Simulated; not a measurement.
# A ladder of settings on C(111) slab, H on the bottom face (117 atoms), part 3 of 4

Aim: see how far forces and energy of C(111) slab, H on the bottom face (117 atoms) move when the settings change, and what each change costs. A setting counts as converged where the r.m.s. difference of forces stays under 1 % of the r.m.s. force.

Kohn-Sham DFT, PBE+D3(BJ), PAW (set soft_2), plane waves.

The cell: 108 C and 9 H. Beside vacuum, support functions can miss their usual error bounds without a warning. The main run has no spin polarisation.

So far. Step 6 (Own harder PAW set (820 eV)): Forces differ from the reference by 1.3 meV/Å r.m.s., 0.10 % of their size. It took 63 s and 31 cycles; the reference's time can't be set against it, since the two runs asked for unlike analyses. Step 7 (Functional revPBE+D3(BJ)): Forces differ from the reference by 25 meV/Å r.m.s., 2.0 % of their size.

## (8) Cutoff 300 eV

A lower cutoff means fewer plane waves; the question is what that does to the forces. It goes from 420 to 300 eV.

This step: Kohn-Sham DFT, PBE+D3(BJ), PAW (set soft_2), plane waves.

Contents of input.yaml:

```yaml
crystal:
  lattice:
    - [7.56675, 0.0, 0.0]
    - [-3.78337, 6.553, 0.0]
    - [0.0, 0.0, 23.90189]
  atoms:
    [... the 117 atom lines of step 2 ...]
kpoints:
  mp_grid: { grid: [2, 2, 1] }
hamiltonian:
  xc: pbe
  dispersion: d3bj
scf:
  occupations: { method: gaussian, width: 0.025 }
output:
  forces: true
  populations: intrinsic
  dos:
    method: { smearing: { sigma: 0.08 } }
    de: 0.1
    projected:
      site_lists:
        C: [C]
        H: [H]
        hydrogen: [108, 109, 110, 111, 112, 113, 114, 115, 116]
  eigenvalues: true
basis:
  ecutwfc: "300 eV"
```

Command:

```bash
$ dft run input.yaml --threads 8 --pin off --max-ram 15872MiB --backend cpu --events-out ev --progress --plain --runs-dir out
```

Numbers of over 12 decimals in the logs are rounded to 6 here.

What it wrote:

```text
Warning: basis.ecutwfc = 300 eV is below the records' recommended 420 eV, and the density's cutoff is lower with it unless basis.ecutrho_ratio is high enough to keep the records' density cutoff: compare with a run at a higher cutoff
[...]
Crystal: 117 atoms, lattice volume = 1185.173 Å³
Basis set: ecut = 300 eV, 14011 PW (Γ), exchange–correlation on 90×90×288 points (8 copies of the dense FFT grid, shifted against one another)
Bands: 338, of which v1, the nominal top of the filled ones, is band 221 counted from 1 (220 counted from 0)
Symmetry: 1 space group operations
[...]
k-points: 4
[...]
SCF iter   1: F=—  HF=-27217.125094 eV  |F-HF|=—  |Δ(HF+E_count)|=         —  Δρ=2.01e-2  dr2=2.79e1  ethr=1.77e-3  ⟨swp⟩=7.8  Hψ=7530  notcnv=0  defer=353
[...]
SCF iter  26: F=-27215.545097 eV  HF=-27215.545096 eV  |F-HF|=1.19e-7  |Δ(HF+E_count)|=   2.21e-7  Δρ=1.48e-6  dr2=4.73e-8  ethr=2.27e-11  ⟨swp⟩=25.0  Hψ=12407  notcnv=0
SCF 1 converged in 26 iterations: F = -27215.545097 eV  dr2 = 4.73e-8
[...]
SCF converged after 26 iterations
Free energy (F): -27215.545097 eV
[...]
Internal energy: -27215.519129 eV  (E = F + TS)
E sigma→0 (E₀):  -27215.532113 eV
Entropy (-TS):   -0.025968 eV (-0.222 meV/atom)
Fermi energy:    5.611130 eV
[...]
--- Forces (eV/Å), atoms counted from 1 ---
  atom   1  C     -0.77896347    -1.65701724    -0.34618101
  atom   2  C      0.95178791     0.95009813     0.76783374
  atom   3  C     -0.58736541     0.03357626     0.16322381
  atom   4  C      0.23204806     0.66027610     0.23980518
  atom   5  C      0.46969606    -0.23715654     0.01901008
  atom   6  C     -0.73030614    -0.86381815    -0.63880292
  atom   7  C     -1.01680811     0.39452557    -0.88324204
  atom   8  C      1.05202146     0.01297807    -1.17335782
  atom   9  C     -0.17709751    -1.15652216    -0.43854743
  atom  10  C      0.59608191    -0.20908385     0.04047468
  atom  11  C      0.03094375     0.92734351    -3.82010409
  atom  12  C     -1.21995527    -0.14180805     4.16076505
  atom  13  C      1.00282476     0.50333588    -0.57898091
  atom  14  C     -0.03880796     0.47765163     1.80881860
[...]
atom 116  H      0.04174417     0.22705785    -0.77083218
  atom 117  H     -0.21018828     0.11522142     0.60109696
  max |Σ_I F_I| component: 1.13e-4 eV/Å
--- Band table (eV) ---
[...]
--- intrinsic populations: 117 sites ---
  site symbol       q [e]
     0      C      3.9796
     1      C      4.1576
     2      C      3.9999
[...]
116      H      0.8662
  spilling = -0.000000 (of n_electrons = 441.000000)
```

Elapsed: 15 s, on 8 threads of AMD EPYC 9R45, shared host; peak memory 4.8 GiB.

The program notes that the cutoff lies under the one recommended for these potentials.

Forces differ from the reference by 51 meV/Å r.m.s., 4.0 % of their size, over a tolerance of 1 %; the energy by +100 meV/atom. The setting is coarser than the default on purpose.

## (9) Other settings

Changed here: kpoints.mp_grid.shift = [0.5, 0.5, 0.0], scf.occupations.method = "cold" and scf.occupations.width = 0.05.

input.yaml, the sections that differ from step 8:

```yaml
kpoints:
  mp_grid: { grid: [2, 2, 1], shift: [0.5, 0.5, 0.0] }
scf:
  occupations: { method: cold, width: 0.05 }
output:
  forces: true
  populations: true
  dos:
    method: { smearing: { sigma: 0.1 } }
    de: 0.1
    projected:
      site_lists:
        C: [C]
        H: [H]
        hydrogen: [108, 109, 110, 111, 112, 113, 114, 115, 116]
  eigenvalues: true
# crystal, hamiltonian: as in step 8
# basis: removed
```

What it wrote:

```text
[...]
Crystal: 117 atoms, lattice volume = 1185.173 Å³
Basis set: ecut = 420 eV, 23131 PW (Γ), exchange–correlation on 108×108×320 points (8 copies of the dense FFT grid, shifted against one another)
Bands: 338, of which v1, the nominal top of the filled ones, is band 221 counted from 1 (220 counted from 0)
Symmetry: 1 space group operations
[...]
k-points: 2 of 4 (time reversal used)
[...]
SCF iter   1: F=—  HF=-27229.190440 eV  |F-HF|=—  |Δ(HF+E_count)|=         —  Δρ=1.84e-2  dr2=2.83e1  ethr=1.77e-3  ⟨swp⟩=9.0  Hψ=3675  notcnv=0  defer=196
[...]
SCF iter  49: F=—  HF=-27227.636126 eV  |F-HF|=—  |Δ(HF+E_count)|=   2.98e-9  S|Δr|=    0.00e0  Δρ=4.14e-6  dr2=3.81e-7  ethr=8.19e-11  ⟨swp⟩=1.0  Hψ=456  notcnv=0  defer=220
SCF iter  50: F=-27227.636126 eV  HF=-27227.636126 eV  |F-HF|=4.45e-9  |Δ(HF+E_count)|=   7.68e-9  S|Δr|=    0.00e0  Δρ=1.56e-6  dr2=2.69e-8  ethr=2.27e-11  ⟨swp⟩=25.5  Hψ=6158  notcnv=0
SCF 1 converged in 50 iterations: F = -27227.636126 eV  dr2 = 2.69e-8
[...]
SCF converged after 50 iterations
[...]
Free energy (F): -27227.636126 eV
[...]
Internal energy: -27227.639002 eV  (E = F + TS)
E sigma→0 (E₀):  -27227.637084 eV
Entropy (-TS):   0.002876 eV (0.025 meV/atom)
Fermi energy:    5.631227 eV
Step filling:    the computed levels leave a gap of 0.0255 eV = 0.5 smearing widths at the electron count; against every level under it full and every level over it empty, smearing changes F+E_penalty+E_count by +5.440 meV and its σ→0 estimate by +4.482 meV
[...]
Σ components = -27227.636126   (vs F -27227.636126, Δ=0.00e0)
--- Forces (eV/Å), atoms counted from 1 ---
  atom   1  C     -0.70999648    -1.57356429    -0.37042864
  atom   2  C      0.90621261     0.91419375     0.65558929
  atom   3  C     -0.54174076     0.01872948     0.15670391
  atom   4  C      0.24365229     0.59581518     0.22004482
[...]
atom 117  H     -0.21323125     0.11445475     0.73623435
  max |Σ_I F_I| component: 4.67e-4 eV/Å
--- Band table (eV) ---
[...]
--- Löwdin populations: 117 sites ---
  site symbol       q [e]
     0      C      3.9621
     1      C      4.1289
     2      C      3.9859
[...]
116      H      0.8584
  spilling = 0.004706 (of n_electrons = 441.000000)
```

Run time: 28 s. Hardware: 8 threads; peak memory 3.9 GiB.

Forces differ from the reference by 37 meV/Å r.m.s., 2.9 % of their size, over a tolerance of 1 %; the energy by -3.1 meV/atom.

## (10) What each setting buys

Each row is set against the plane-wave reference (Kohn-Sham DFT, PBE+D3(BJ), PAW (set soft_2), plane waves; r.m.s. force component 1.27 eV/Å). Energies are set beside the reference only for runs with its functional, potentials and electron count. Times are for 8 threads of AMD EPYC 9R45, shared host. The reference's time includes the DOS, ELF and grids, which some other runs skip.

```
                                                                                                      run  Δ force, r.m.s. (meV/Å)  share of r.m.s. force (%)  Δ energy (meV/atom)  cycles     time  host memory (GiB)
                                                                                                reference                        -                          -                    -      28     26 s                7.3
                                                           isolated slab (cell lengthened by the program)                     14.5                       1.14                 1.59      51     72 s                 14
                                                                                   support functions high                     1.91                      0.150                -3.93      42  4.4 min                5.7
                                                                                 support functions medium                     1.98                      0.156                -3.93      31     72 s                3.0
                                                                              own harder PAW set (820 eV)                      1.3                      0.102                    -      31     63 s                 13
                                                                                 functional revPBE+D3(BJ)                     25.1                       1.98                    -      28     23 s                7.3
                                                                                            cutoff 300 eV                     51.1                       4.02                  100      26     15 s                4.8
kpoints.mp_grid.shift = [0.5, 0.5, 0.0], scf.occupations.method = "cold" and scf.occupations.width = 0.05                     37.1                       2.92                -3.07      50     28 s                3.9
```

## (11) The reference in detail

The comparisons rest on this run, so its electronic structure is set out here.

Neighbours are counted within 1.85 Å (C-C), 1.34 Å (C-H).

Length of the force by element and coordination:

```
element  coordination  atoms  mean length of the force (eV/Å)  spread  least  most
      C           all    108                             1.95    1.18  0.380  5.13
      C             3      9                             3.85   0.165   3.66  4.16
      C             4     99                             1.78    1.08  0.380  5.13
      H           all      9                            0.606   0.313  0.101  1.11
```

Löwdin charges by element and coordination (they lack the spilled electrons, 0.018 e an atom on average):

```
element  coordination  atoms  mean charge (e)  spread    least   most
      C           all    108            0.006  0.0439   -0.144  0.071
      C             3      9            0.004  0.0161  -0.0155  0.035
      C             4     99           0.0061  0.0456   -0.144  0.071
      H           all      9            0.158  0.0087    0.142  0.171
```

By region:

```
  region  atoms  mean length of the force (eV/Å)
    slab    108                             1.95
hydrogen      9                            0.606
```

Density of states as counts of states in windows of 1 eV (from the Fermi level), total and the larger projections:

```
from (eV)  to (eV)  total   C p  C s
      -14      -13   18.0  11.5  6.1
      -13      -12   25.4  16.6  8.4
      -12      -11   18.7  12.5  5.8
      -11      -10   16.0  11.4  4.1
      -10       -9   25.7  20.4  4.7
       -9       -8   36.8  32.0  4.0
       -8       -7   28.9  25.4  2.7
       -7       -6   46.5  42.1  2.8
       -6       -5   37.2  34.6  1.7
       -5       -4   35.3  33.0  1.4
       -4       -3   26.2  25.0  0.8
       -3       -2   11.2  10.7  0.2
       -2       -1    4.4   4.4  0.0
       -1        0    8.1   7.0  1.1
        0        1   10.5   9.2  1.1
        1        2    0.3   0.1  0.0
        2        3    3.2   0.5  0.2
        3        4    9.6   3.6  2.8
        4        5   22.5  10.2  5.2
```

The curve was stored every 0.10 eV, coarse against its broadening of 0.08 eV, so these counts are rough.

Between -23 and -14 eV lie 101 more states.

The levels nearest the highest filled one (over half full), pooled over k-points and spins:

```
level less the highest filled one (eV)  occupation
                               -0.0267        1.92
                               -0.0195        1.81
                               -0.0181        1.78
                               -0.0173        1.77
                                -0.005        1.38
                                     0        1.17
                                 0.009       0.769
                                0.0135       0.585
                                0.0172       0.448
                                0.0232       0.273
                                0.0274       0.182
                                0.0711           0
```

Planar average of the electrostatic potential energy along the normal, with the Fermi level as zero, after a running mean with a triangular window 4 Å wide at its base:

```
height (Å)  potential energy (eV)
       0.0                   4.01
       0.7                   3.78
       1.3                   3.59
       2.1                   3.36
       2.7                   3.17
       3.4                   2.91
       4.0                   2.56
       4.8                   1.59
       5.4                  -0.37
       6.1                  -4.77
       6.7                  -8.31
       7.5                 -11.46
       8.2                 -12.17
       8.8                 -12.25
       9.6                 -12.27
      10.2                 -12.28
      10.9                 -12.34
      11.5                 -12.40
      12.2                 -12.44
      12.8                 -12.43
      13.6                 -12.36
      14.2                 -12.32
      14.9                 -12.25
      15.5                 -12.18
      16.3                 -11.90
      17.0                 -11.22
      17.6                  -9.51
      18.4                  -4.91
      19.0                  -0.58
      19.7                   3.62
      20.3                   4.83
      21.1                   4.87
      21.7                   4.71
      22.4                   4.48
      23.0                   4.29
      23.8                   4.06
```

ELF in the ca plane at fractional y = 0.001, with atoms of C and H within 0.2 Å of it. It is the smooth field of the valence electrons, not physical close to the nuclei.

Ten even steps from '0' (0.00 × 1e-1) to '9' (9.96 × 1e-1), each cell a mean:
```
00000000000026999973462001110145358734620011
00000000000002578656873125642258754467631256
00000000000000011125664358974346631146533588
00000000000000000014654358874346631146533589
00000000000001466546763125542257754467731256
00000000000026999974562001110146458745620011
00000000000037999971142000000144049712520000
00000000000026899974562012210157557646630122
00000000000001366546873236752257743468732367
00000000000000000014654468974345520146544589
00000000000000012125764357863356631146643478
00000000000002688766773123421157755567731134
00000000000016999972352000000145248733530000
00000000000026999972252000000144148722530000
00000000000003689865773113421157656656731133
00000000000000123235763347863357742257632478
00000000000000000014654468974445520135533589
00000000000000244446763247753257742357632467
00000000000014899875763012310157657656630123
00000000000027999971252000000143049711520000
```
Columns run along c (16.0 Å, from fractional 0.00 to 0.67 of the cell), rows up along a (7.6 Å). Atoms in or near the plane, at fractional coordinates: C at (0.30, 0.33), C at (0.49, 0.33), C at (0.56, 0.33), C at (0.30, 0.66), C at (0.49, 0.67), C at (0.55, 0.67), C at (0.30, 0.01), C at (0.49, 0.00), C at (0.55, 0.00), H at (0.25, 0.34), H at (0.25, 0.67), H at (0.25, 0.00).

(Part 3 of 4 ends here.)

[Logs are printed without paths, hosts, clocks, repeated set-up lines and the standing remarks that a program may print on its own settings, such as how far it seeks lower states.]

[Hosts, paths, dates, database ids (printed as entryN), source tags and the programs' standing remarks are cut or masked in the printed files.]
